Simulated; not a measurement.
# Stack of Al2S2 under alpha-Ga2S3 ferroelectric layer, shifted by two thirds of the diagonal in a perpendicular field, part 2 of 2

Wanted: the out-of-plane response of the stack of Al2S2 under alpha-Ga2S3 ferroelectric layer, shifted by two thirds of the diagonal. A positive field points along +c.

Plane-wave DFT, PBE-D3(BJ), built-in PAW.

So far. Step 8 (Single point, field -0.25 V/Å): The dipole is -0.302 e·Å, -0.211 e·Å from its value without field, and the gap 1.507 eV.

## Step 9: Response, atoms held (continued)

Electrons, planar mean, per unit field. Table of induced electron density by z:

z (Å), induced electron density (e/Å³ per V/Å) and a bar from the least value:
```
      4.5    0.00000 ##############
      5.0    0.00001 ###############
      5.5    0.00004 ###############
      6.0    0.00013 ###############
      6.5    0.00036 ################
      7.0    0.00097 ###################
      7.5    0.00227 ########################
      8.0    0.00363 ##############################
      8.5    0.00237 #########################
      9.0    0.00073 ##################
      9.5   -0.00012 ##############
     10.0   -0.00158 ########
     10.5    0.00013 ###############
     11.0    0.00108 ###################
     11.5   -0.00052 ############
     12.0   -0.00085 ###########
     12.5    0.00119 ####################
     13.0    0.00085 ##################
     13.5   -0.00058 ############
     14.0   -0.00139 ########
     14.5   -0.00289 ##
     15.0   -0.00137 #########
     15.5    0.00135 ####################
     16.0    0.00279 ##########################
     16.5    0.00143 #####################
     17.0    0.00071 #################
     17.5   -0.00062 ############
     18.0   -0.00153 ########
     18.5    0.00055 #################
     19.0    0.00107 ###################
     19.5    0.00023 ###############
     20.0    0.00096 ###################
     20.5   -0.00117 #########
     21.0   -0.00109 ##########
     21.5    0.00101 ###################
     22.0    0.00077 ##################
     22.5   -0.00087 ###########
     23.0   -0.00124 #########
     23.5   -0.00338 
     24.0   -0.00307 #
     24.5   -0.00151 ########
     25.0   -0.00058 ############
     25.5   -0.00020 ##############
     26.0   -0.00006 ##############
     26.5   -0.00002 ##############
     27.0   -0.00001 ##############
```

The smaller of the gaps on the path and on the k-mesh, counted as 0 under 0.03 eV. The gap by applied field:

```csv
applied field (V/Å),gap (eV)
-0.250,1.51
-0.030,1.15
0.000,1.10
0.030,1.05
0.150,0.85
0.250,0.684
```

By hand: between -0.03 and 0.03 V/Å the dipole changes by 0.05064 e·Å, a slope of 0.8440 e·Å²/V. A perfect conductor of thickness t has p = ε₀AEt, so t = 180.95 × 0.8440 / 11.096 = 13.76 Å (e/ε₀ = 180.95 V·Å, A in Å²).

The induced dipole is that of a conductor 13.76 Å thick.

## Step 10: Varying the input: scf.eigensolver.kind = "davidson"

This step: plane-wave DFT, PBE-D3(BJ), built-in PAW.

A run with a changed input: it repeats the earlier run at 0.03 V/Å with scf.eigensolver.kind to davidson.

Contents of input.yaml:

```yaml
crystal:
  lattice:
    - [3.5795170601, 0.0, 0.0]
    - [-1.7897585301, 3.0999527073, 0.0]
    - [0.0, 0.0, 31.7603629838]
  atoms:
    - { symbol: S, position: [0.3333333333, 0.6666666667, 0.2833720762] }
    - { symbol: Al, position: [0.0, 0.0, 0.3167395682] }
    - { symbol: Al, position: [0.0, 0.0, 0.397805367] }
    - { symbol: S, position: [0.3333333333, 0.6666666667, 0.4310576984] }
    - { symbol: S, position: [0.6666666667, 0.3333333333, 0.5288321929] }
    - { symbol: Ga, position: [0.0, 0.0, 0.5624850434] }
    - { symbol: S, position: [0.0, 0.0, 0.6317834262] }
    - { symbol: Ga, position: [0.3333333333, 0.6666666667, 0.6802378309] }
    - { symbol: S, position: [0.6666666667, 0.3333333333, 0.7166279238] }
kpoints:
  mp_grid: { grid: [18, 18, 1] }
  band_path:
    path: [[0, 0, 0], [0.5, 0, 0], [0.33333333, 0.33333333, 0], [0, 0, 0]]
    npoints: 16
hamiltonian:
  xc: pbe
  dispersion: d3bj
scf:
  occupations: { method: fermi_dirac, width: 0.02585 }
  convergence: { dr2_threshold: 1.0e-10 }
  eigensolver: { kind: davidson }
efield:
  axis: 3
  dipole_correction: true
  ramp_position: 0.97
  ramp_width: 0.06
  amplitude: 0.03
output:
  write_potential: true
  write_density: true
  volumetric_format: npy
```

Started as:

```bash
$ dft run input.yaml --threads 4 --pin off --max-ram 6144MiB --backend cpu --events-out ev --progress --plain --runs-dir out
```

The job ended after 34 s (4 threads of Arm Neoverse V1, shared host; peak memory 0.85 GiB; 2.2 min of CPU time).

This step gave:

| Item | Value |
| --- | --- |
| gap on the k-mesh | 1.052 eV |
| dipole along the normal | -0.06607 e·Å |
| gap along the path | 1.049 eV |
| smallest direct gap along the path | 1.348 eV |
| gap, the smaller of path and mesh | 1.049 eV |

Electronic bands along the path, in eV, zero at the Fermi level of the run, which the smearing sets inside the gap:

```csv
point,band 28,band 29,band 30,band 31,band 32,band 33,band 34,band 35
Γ,-0.84,-0.84,-0.72,-0.72,1.31,2.06,2.64,2.68
halfway,-1.99,-1.52,-1.45,-0.61,1.79,2.00,2.63,2.74
M,-2.64,-2.29,-1.45,-0.84,0.51,1.25,1.69,1.96
halfway,-2.99,-2.22,-1.92,-1.07,0.85,1.90,2.30,2.91
K,-3.12,-2.53,-2.20,-1.02,0.64,1.90,2.56,2.96
halfway,-1.77,-1.53,-1.42,-1.16,2.09,2.44,2.97,3.47
Γ,-0.84,-0.84,-0.72,-0.72,1.31,2.06,2.64,2.68
```

```csv
quantity,this run,earlier run,difference
dipole along the normal (e·Å),-0.06607,-0.06608,3.7e-6
gap along the path (eV),1.049,1.049,-4.0e-6
smallest direct gap along the path (eV),1.348,1.348,-5.0e-6
gap on the k-mesh (eV),1.052,1.052,-5.1e-6
```

Nothing in the table moves by 0.01 in its unit (for the dipole 0.5 % and 5e-5 e·Å).

## Step 11: A changed input

Another changed input: it repeats the earlier run at 0.03 V/Å with basis.ecutwfc to 18.4 Ry.

Edit input.yaml of step 10 so:

```diff
@@ -26,3 +26,2 @@
   convergence: { dr2_threshold: 1.0e-10 }
-  eigensolver: { kind: davidson }
 efield:
@@ -37 +36,3 @@
   volumetric_format: npy
+basis:
+  ecutwfc: "18.4 Ry"
```

It took 17 s on 4 threads; peak memory 0.56 GiB; 65 s of CPU time.

```csv
quantity,this run,earlier run,difference
dipole along the normal (e·Å),-0.06526,-0.06608,8.2e-4
gap along the path (eV),1.066,1.049,0.017
smallest direct gap along the path (eV),1.364,1.348,0.016
gap on the k-mesh (eV),1.069,1.052,0.016
```

What moves beyond 0.01 in its unit (for the dipole 0.5 % and 5e-5 e·Å): dipole along the normal (+0.00082 e·Å), gap along the path (+0.0166 eV), gap on the k-mesh (+0.0165 eV) and smallest direct gap along the path (+0.016 eV).

With this change the program also warns of density in the ramp of the sawtooth; these numbers are not the system's.

## Step 12: Results

```yaml
gap_without_field: 1.10 eV
ionisation_energy_upper_face: 6.75 eV
electron_affinity_upper_face: 5.65 eV
step_between_the_vacuum_levels: 1.49 eV
equivalent_conductor_thickness_atoms_held: 13.8 Å
```

The induced dipole equals that of a perfect conductor 13.76 Å thick, while the outer atoms lie 13.76 Å apart; an out-of-plane ε follows only once a thickness t is chosen, by 1 − 1/ε = 13.76 Å / t. The two faces differ: the vacuum level above lies 1.49 eV higher than the one below. The gap goes from 1.10 eV to 1.51 eV at -0.25 V/Å. With the field reversed the gap is 0.68 eV at 0.25 V/Å. Semilocal functionals give gaps that are too small, and excitons are not included. Spin-orbit coupling is left out.

[Logs are printed without paths, hosts, clocks, repeated set-up lines and the standing remarks that a program may print on its own settings, such as how far it seeks lower states.]

[Hosts, paths, dates, database ids (printed as entryN), source tags and the programs' standing remarks are cut or masked in the printed files.]

[Maps of the electrostatic potential energy from the program leave out the sawtooth potential of an applied field or a dipole correction, so their vacuum need not be flat; planar profiles and work functions include it.]
